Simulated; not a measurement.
# From PBE to G0W0: Ti2CO2/Ti2CO2 (MXene multilayer)

Wanted: the gap of Ti2CO2/Ti2CO2 (MXene multilayer) with a many-body correction, and the time that it takes.

Calculated with an electronic-structure code; PBE, then G0W0 on it, plane waves, PAW.

Report form: the programs' logs are mostly left out.

In doubt: masses and optical values from hybrid runs of this build are listed as unsure (in some of the runs), which bears on the screening that GW takes from such a start.

## Step 1: The structure

The cell holds 10 atoms: 2 C, 4 Ti and 4 O. Cell: a = 3.030 Å, b = 3.030 Å, c = 50.600 Å, α = 90.0°, β = 90.0°, γ = 120.0°. It derives from C1O2Ti2. Regions: layer 1 (Ti2CO2), 5 atoms (1 C, 2 Ti and 2 O); layer 2 (Ti2CO2), 5 atoms (1 C, 2 Ti and 2 O). Vacuum lies along c.

The start is a generated structure, not a measured one. In the band run's own cell and settings the largest force is 0.12 eV/Å. The Coulomb interaction is cut off across the vacuum.

## Step 2: Relaxation

The structure is relaxed first.

This step: DFT, PBE-D3(BJ), plane waves, PAW; PAW set soft_1.

Contents of input.yaml:

```yaml
crystal:
  lattice:
    - [3.03, 0.0, 0.0]
    - [-1.515, 2.6240569735, 0.0]
    - [0.0, 0.0, 50.6]
  atoms:
    - { symbol: C, position: [0.0, 0.0, 0.4288537549] }
    - { symbol: Ti, position: [0.3333333333, 0.6666666667, 0.4545454545] }
    - { symbol: Ti, position: [0.6666666667, 0.3333333333, 0.4031620553] }
    - { symbol: O, position: [0.6666666667, 0.3333333333, 0.4733201581] }
    - { symbol: O, position: [0.3333333333, 0.6666666667, 0.3843873518] }
    - { symbol: C, position: [0.0, 0.0, 0.5711462451] }
    - { symbol: Ti, position: [0.3333333333, 0.6666666667, 0.5968379447] }
    - { symbol: Ti, position: [0.6666666667, 0.3333333333, 0.5454545455] }
    - { symbol: O, position: [0.6666666667, 0.3333333333, 0.6156126482] }
    - { symbol: O, position: [0.3333333333, 0.6666666667, 0.5266798419] }
  periodic: [true, true, false]
kpoints:
  mp_grid: { grid: [9, 9, 1] }
hamiltonian:
  xc: pbe
  dispersion: d3bj
  pseudopotentials: { kind: paw, paw: { folder: soft_1 } }
scf:
  occupations: { method: fermi_dirac, width: 0.02 }
relax:
  f_tol: 0.01
  max_steps: 100
  cell: {}
```

Command:

```bash
dft run input.yaml --threads 3 --pin off --max-ram 92160MiB --backend cuda --events-out ev --progress --plain --runs-dir out --devices 1 --max-vram 13GiB
```

It took 23 s on 1 × NVIDIA H100 80GB HBM3 (shared by 6 runs) with 3 threads of AMD EPYC 7R13 (Zen 3), shared host; peak memory 1 GiB; 40 s of CPU time.

The steps of the relaxation:

```csv
step,energy less that of the first step (eV),largest force component (eV/Å),volume (Å³)
1,0.0000,0.7255,402.32
2,-0.0978,0.3201,399.11
3,-0.1084,0.0850,397.90
4,-0.1092,0.0375,397.25
5,-0.1093,0.0035,397.73
6*,-0.1068,0.0037,397.73
7,-0.1068,0.0027,397.64
8*,-0.1068,0.0027,397.64
```

Relaxation steps marked * repeat the geometry before them on a plane-wave basis chosen anew for their cell, so energy and pressure can jump there.

The run keeps the 12 symmetry operations that it works with, so distortions that break them were not tested.

```csv
cell as run,before,after,change
a (Å),3.030,3.012,-0.6 %
b (Å),3.030,3.012,-0.6 %
```

The atoms that moved most (Å, along periodic axes as changes of fractional coordinates times the final cell, across vacuum about the mean position):

| atom | dx | dy | dz | length |
| --- | --- | --- | --- | --- |
| O5 | 0.000 | 0.000 | 0.214 | 0.214 |
| O9 | 0.000 | 0.000 | -0.214 | 0.214 |
| Ti2 | 0.000 | 0.000 | 0.178 | 0.178 |
| Ti8 | 0.000 | 0.000 | -0.178 | 0.178 |
| Ti7 | 0.000 | 0.000 | -0.177 | 0.177 |
| Ti3 | 0.000 | 0.000 | 0.177 | 0.177 |
| C1 | 0.000 | 0.000 | 0.177 | 0.177 |
| C6 | 0.000 | 0.000 | -0.177 | 0.177 |

The program's warnings for this run: band table not solved further.

## Step 3: The PBE band structure

Levels along a band path and on the mesh show where this functional puts the band edges.

This step: DFT, PBE, plane waves, PAW; PAW set soft_1.

The cell differs from the one that the last finished run ended in (c 50.600 → 45.700 Å).

Contents of input.yaml:

```yaml
crystal:
  lattice:
    - [3.0123399061, 0.0, 0.0]
    - [-1.506169953, 2.6087628835, 0.0]
    - [0.0, 0.0, 45.7]
  atoms:
    - { symbol: C, position: [0.0, 0.0, 0.4251044445] }
    - { symbol: Ti, position: [0.3333333333, 0.6666666667, 0.4535659011] }
    - { symbol: Ti, position: [0.6666666667, 0.3333333333, 0.3966586647] }
    - { symbol: O, position: [0.6666666667, 0.3333333333, 0.4733208238] }
    - { symbol: O, position: [0.3333333333, 0.6666666667, 0.3766776185] }
    - { symbol: C, position: [0.0, 0.0, 0.5748955555] }
    - { symbol: Ti, position: [0.3333333333, 0.6666666667, 0.6033413353] }
    - { symbol: Ti, position: [0.6666666667, 0.3333333333, 0.5464340989] }
    - { symbol: O, position: [0.6666666667, 0.3333333333, 0.6233223815] }
    - { symbol: O, position: [0.3333333333, 0.6666666667, 0.5266791762] }
  periodic: [true, true, false]
kpoints:
  mp_grid: { grid: [9, 9, 1] }
  band_path:
    path:
      - [0, 0, 0]
      - [0.5, 0, 0]
      - [0.3333333333333, 0.3333333333333, 0]
      - [0, 0, 0]
    npoints: 10
hamiltonian:
  xc: pbe
  pseudopotentials: { kind: paw, paw: { folder: soft_1 } }
scf:
  occupations: { method: fermi_dirac, width: 0.02 }
  n_extra_bands: 7
output:
  eigenvalues: true
  forces: true
  stress: true
  write_density: true
  write_potential: true
  elf: true
  volumetric_format: npy
```

Wall time 7.4 s (1 × NVIDIA H100 80GB HBM3 (shared by 6 runs) with 3 threads); peak memory 1.1 GiB.

This step gave:

```yaml
filled_bands: 40
gap: 0.1884 eV
valence_top_at: Γ
conduction_bottom_at: M
least_direct_gap: 0.6412 eV
cell_height: 45.70 Å
thickness_between_outer_atoms: 11.27 Å
ionisation_potential_top_face: 5.829 eV
electron_affinity_top_face: 5.641 eV
```

Over mesh and path the gap is 0.188 eV, from k = Γ to k = (0.500, 0.000, 0.000). The least direct gap found is 0.641 eV, at k = Γ. The program's warnings for this run: xc potential rough in thin density.

The electronic bands at the labelled points (eV, zero at the top of the highest nominally filled band):

```
  point  band 37  band 38  band 39  band 40  band 41  band 42  band 43  band 44
      Γ    -0.02    -0.02     0.00     0.00     0.64     0.64     0.65     0.65
halfway    -1.45    -1.45    -1.43    -1.37     0.52     0.65     1.47     1.48
      M    -1.96    -1.84    -1.55    -1.53     0.19     0.42     1.52     1.69
halfway    -2.51    -2.49    -2.25    -2.12     0.81     0.94     1.57     1.67
      K    -2.93    -2.93    -2.80    -2.80     1.17     1.17     1.60     1.60
halfway    -2.18    -2.13    -1.64    -1.53     0.76     0.81     1.64     1.65
      Γ    -0.02    -0.02     0.00     0.00     0.64     0.64     0.65     0.65
```

ELF in the ca plane at fractional y = 0.333, with atoms of Ti and O within 0.2 Å of it. It is the smooth field of the valence electrons, not physical close to the nuclei.

Ten even steps from '0' (0.00) to '9' (0.82), each cell a mean:
```
35523542137996101213542354114899741000000000
88861221379899400038895122138989962100000000
97871111487489500048786111149759973100000000
78851221279899300037884122138999962000000000
24323642126885102322432464113688631000000000
41147862211231015763115886221123200000000000
62268963220000016885236886322000000000000000
31147862111341014752114785211234210000000000
```
Columns run along c (16.0 Å, from fractional 0.39 to 0.74 of the cell), rows up along a (3.0 Å). Atoms in or near the plane, at fractional coordinates: Ti at (0.40, 0.67), O at (0.47, 0.67), Ti at (0.55, 0.67), O at (0.62, 0.67).

Valence density in the ca plane at fractional y = 0.333, with atoms of Ti and O within 0.2 Å of it. It is the smooth field of the valence electrons, not physical close to the nuclei.

Ten steps, logarithmic in the rise over the least value, from '0' (0 e/Å³) to '9' (11 e/Å³), each cell a mean:
```
00000000000000000001124654322223454210123465
00000000000000000000137986321124787410014798
00000000000000000000148997311125898520015899
00000000000000000000137886322124676410014788
00000000000000000001224553322223443210123454
00000000000000000001333222333333321100233322
00000000000000000002333223343343211001233322
00000000000000000001233223333333322100123322
```
Columns run along c (16.0 Å, from fractional 0.21 to 0.56 of the cell), rows up along a (3.0 Å). Atoms in or near the plane, at fractional coordinates: Ti at (0.40, 0.67), O at (0.47, 0.67), Ti at (0.55, 0.67).

## Step 4: G0W0 on the 9×9×1 mesh

G0W0 replaces the xc potential by a self-energy built once from the orbitals of the start. Levels are corrected in the window of bands that the input names, at points of the mesh.

This step: G0W0 on PBE, plane waves, PAW; PAW set soft_1.

input.yaml, the sections that differ from step 3:

```yaml
kpoints:
  mp_grid: { grid: [9, 9, 1] }
scf:
  occupations: { method: fixed }
  convergence: { dr2_threshold: 1.0e-10 }
gw:
  n_empty_bands: 477
  ecut_chi: 70.0
  qp_bands: [v3, c3]
  qp_kpoints: band_edges
  screening: { model: contour_deformation }
# crystal, hamiltonian: as in step 3
# output: removed
```

Elapsed: 72 s, on 1 × NVIDIA H100 80GB HBM3 (shared by 6 runs) with 3 threads; peak memory 2.6 GiB; 2.2 min of CPU time.

Numbers from this step:

* bands summed: 517
* plane waves in the screening matrix: 459
* q-points in the mesh: 81
* G0W0 gap over the corrected points: 0.9990 eV
* k of the valence top: 0, 0, 0
* k of the conduction bottom: 0, 0.4444, 0
* starting gap on the mesh: 0.2074 eV
* Z at the valence top: 0.6765
* Z at the conduction bottom: 0.6628
* least direct G0W0 gap over the corrected points: 1.521 eV

Over 10 of 12 irreducible mesh points the G0W0 gap is 0.999 eV, from k = Γ to k = (0.000, 0.444, 0.000). The PBE gap of this run on the mesh is 0.207 eV. The two states that bound the G0W0 gap lie that far apart at the start, so the correction of the gap is 0.999 − 0.207 = +0.792 eV. The start of this run differs from the step before in occupations. The program's warnings for this run: metallic iterate. The program marks 12 of the 60 corrected levels as in doubt (energies apart, Σc rises), among them the conduction bottom.

Labels follow the order of the start: v1 is the top filled band, c1 the lowest empty one; levels that stay degenerate share a row, the window can cut a multiplet, doubted levels are not marked in this list, bands outside the window were not corrected, and the list may be a part of the corrected levels. Levels before and after the correction, in eV, zero at the valence-band top of each column:

```
           conduction bottom  valence top
Kohn-Sham               0.21         0.00
     G0W0               1.00         0.00
```

```csv
,level,occupation,energy (eV)
Kohn-Sham,Γ v3,2,-0.019
Kohn-Sham,Γ v2-v1,2,0.000
Kohn-Sham,Γ c1-c2,0,0.641
Kohn-Sham,Γ c3,0,0.651
Kohn-Sham,(0 0.444 0) v3,2,-1.849
Kohn-Sham,(0 0.444 0) v2,2,-1.567
Kohn-Sham,(0 0.444 0) v1,2,-1.549
Kohn-Sham,(0 0.444 0) c1,0,0.207
Kohn-Sham,(0 0.444 0) c2,0,0.433
Kohn-Sham,(0 0.444 0) c3,0,1.551
G0W0,Γ v3,2,-0.021
G0W0,Γ v2-v1,2,0.000
G0W0,Γ c1-c2,0,1.521
G0W0,Γ c3,0,1.532
G0W0,(0 0.444 0) v3,2,-2.058
G0W0,(0 0.444 0) v2,2,-1.705
G0W0,(0 0.444 0) v1,2,-1.689
G0W0,(0 0.444 0) c1,0,0.999
G0W0,(0 0.444 0) c2,0,1.167
G0W0,(0 0.444 0) c3,0,2.429
```

The parts of the quasiparticle energy for the two states that bound the G0W0 gap, in eV on the run's own scale (QP = start + Σx + Σc − Vxc, with Σc at the quasiparticle energy):

```csv
edge,k,band,start,Σx,Σc,Vxc,Z,QP
valence top,Γ,39,−5.829,−19.316,1.239,−18.431,0.676,−5.476
conduction bottom,"(0.000, 0.444, 0.000)",41,−5.622,−13.970,−4.592,−19.706,0.663,−4.477
```

## Step 5: Spin-orbit coupling

This run has two-component orbitals with spin-orbit coupling.

This step: DFT, PBE with spin-orbit coupling, plane waves, PAW; PAW set soft_1.

Changes to input.yaml since step 4:

```diff
@@ -19,13 +19,21 @@
   mp_grid: { grid: [9, 9, 1] }
+  band_path:
+    path: [[0.0, 0.0, 0.0], [0.5, 0.0, 0.0], [0.3333333333, 0.3333333333, 0.0]]
+    npoints: 1
 hamiltonian:
   xc: pbe
-  pseudopotentials: { kind: paw, paw: { folder: soft_1 } }
+  pseudopotentials: { kind: paw_fr, paw: { folder: soft_1 } }
 scf:
-  occupations: { method: fixed }
-  convergence: { dr2_threshold: 1.0e-10 }
-gw:
-  n_empty_bands: 477
-  ecut_chi: 70.0
-  qp_bands: [v3, c3]
-  qp_kpoints: band_edges
-  screening: { model: contour_deformation }
+  occupations: { method: fermi_dirac, width: 0.02 }
+  n_extra_bands: 14
+magnetization:
+  noncollinear: true
+  spin_orbit: true
+output:
+  eigenvalues: true
+  forces: true
+  stress: true
+  write_density: true
+  write_potential: true
+  elf: true
+  volumetric_format: npy
```

The job ended after 14 s (1 × NVIDIA H100 80GB HBM3 (shared by 6 runs) with 3 threads; peak memory 1.4 GiB; 16 s of CPU time).

This step gave:

```
gap                             : 0.1798 eV
valence top at                  : Γ
conduction bottom at            : M
least direct gap                : 0.6315 eV
cell height                     : 45.70 Å
thickness between outer atoms   : 11.27 Å
ionisation potential (top face) : 5.821 eV
electron affinity (top face)    : 5.641 eV
```

Over mesh and listed points the gap is 0.180 eV, from k = Γ to k = (0.500, 0.000, 0.000). The least direct gap found is 0.632 eV, at k = Γ. PBE+SOC against PBE: 0.180 − 0.188 = −0.008 eV, with the same mesh, set of files (read in its fully relativistic form for the spin-orbit run) and cutoff, and both edges at the same k points. The spin-orbit run sees mesh and listed points alone, so its gap is an upper bound: the coupling can move an edge off these points, and the change over the zone, its sign included where it is small, is not known. The program's warnings for this run: xc potential rough in thin density.

## Step 6: The runs together

Each gap is the least one over the points named; times are wall times on shared hosts, not benchmarks. A G0W0 time includes the run's own self-consistent start. Runs with listed points see these and the mesh alone, so an edge that moves elsewhere is missed. Rows marked * are further runs, not shown as steps, whose inputs differ from the G0W0 step on the same start in the columns given; solver thresholds can differ too. Rows marked ? have an edge level that the program doubts.

```
     level   mesh       files, cutoff  bands summed, screening                            points  gap (eV)  valence top      conduction bottom  least direct gap (eV)   time
       PBE  9×9×1  soft_1 PAW, 420 eV                        -                     mesh and path     0.188            Γ  (0.500, 0.000, 0.000)                  0.641  7.4 s
   PBE+SOC  9×9×1  soft_1 PAW, 420 eV                        -            mesh and listed points     0.180            Γ  (0.500, 0.000, 0.000)                  0.632   14 s
G0W0@PBE*?  9×9×1  soft_1 PAW, 420 eV               231, 38 eV  10 of 12 irreducible mesh points     0.950            Γ  (0.000, 0.444, 0.000)                  1.590   36 s
 G0W0@PBE?  9×9×1  soft_1 PAW, 420 eV               517, 70 eV  10 of 12 irreducible mesh points     0.999            Γ  (0.000, 0.444, 0.000)                  1.521   72 s
```

## Step 7: Outcome

```json
{"PBE gap over mesh and path": "0.188 eV, from k = Γ to k = (0.500, 0.000, 0.000)", "G0W0@PBE gap over 10 of 12 irreducible mesh points": "0.999 eV, from k = Γ to k = (0.000, 0.444, 0.000)", "PBE+SOC gap over mesh and listed points": "0.180 eV", "GW settings": "9×9×1 mesh, 477 empty bands, screening to 70 eV, PAW set soft_1 files", "known limits": "finite bands, screening cutoff and k mesh; no spin-orbit coupling in G0W0; screening cutoff under 40 eV in some runs"}
```

In words: Over 10 of 12 irreducible mesh points the G0W0 gap is 0.999 eV, from k = Γ to k = (0.000, 0.444, 0.000). The PBE gap of this run on the mesh is 0.207 eV. The two states that bound the G0W0 gap lie that far apart at the start, so the correction of the gap is 0.999 − 0.207 = +0.792 eV. The valence state moves by −5.476 − (−5.829) = +0.353 eV and the conduction state by −4.477 − (−5.622) = +1.145 eV, on the run's own scale; how far single levels stand from their limit in bands is not shown. Over mesh and path, PBE puts the conduction bottom at k = (0.500, 0.000, 0.000), where no G0W0 correction was computed. The G0W0 gap over the whole zone is therefore not known from this run; at its settings it can only be equal to or under the 0.999 eV found, and no correction is carried over from another point. For the start itself the gap is 0.188 eV over mesh and path and 0.207 eV on the mesh of the G0W0 run, in runs that differ in occupations. From 231 bands and 38 eV to 517 bands and 70 eV the gap moves by 0.999 − 0.950 = +0.049 eV; bands and screening cutoff rise together, so their parts are not told apart. Two runs can't test a law of convergence, so the limit is not known. G0W0 on other starts in this series, not shown as steps and not all at these settings: 1.085 eV on HSE06 (9×9×1, soft_1 PAW, 261 bands, 42 eV). PBE+SOC against PBE: 0.180 − 0.188 = −0.008 eV, with the same mesh, set of files (read in its fully relativistic form for the spin-orbit run) and cutoff, and both edges at the same k points. The spin-orbit run sees mesh and listed points alone, so its gap is an upper bound: the coupling can move an edge off these points, and the change over the zone, its sign included where it is small, is not known. What spin-orbit coupling does to the G0W0 levels was not computed, so no sum with the G0W0 gap is formed. For the G0W0 step: the program's warnings for this run: metallic iterate. The program marks 12 of the 60 corrected levels as in doubt (energies apart, Σc rises), among them the conduction bottom. For the further run with 231 bands on the 9×9×1 mesh, the program warns: metallic iterate. The G0W0 runs are scalar-relativistic. No pair of G0W0 runs that differ in the mesh alone is shown (9×9×1 is a supercell whose nearest images lie 27 Å apart), so the error from the mesh is not known here. G0W0 is shown with one set of atomic data (soft_1 PAW), so the error from the files is not known here. A screening cutoff under 40 eV is crude: G0W0@PBE with 231 bands at 38 eV.

[Paths, hosts, dates, memory and timing lines, banners, echoed tables and standing remarks are left out of the program output.]

[Logs are printed without paths, hosts, clocks, repeated set-up lines and the standing remarks that a program may print on its own settings, such as how far it seeks lower states.]

[Runs of the session that timed out or met a known fault of the program may be left out.]

[Cells called generated may have been cut or substituted from an entry of the Crystallography Open Database or the Materials Project.]

[Hosts, paths, dates, database ids (printed as entryN), source tags and the programs' standing remarks are cut or masked in the printed files.]
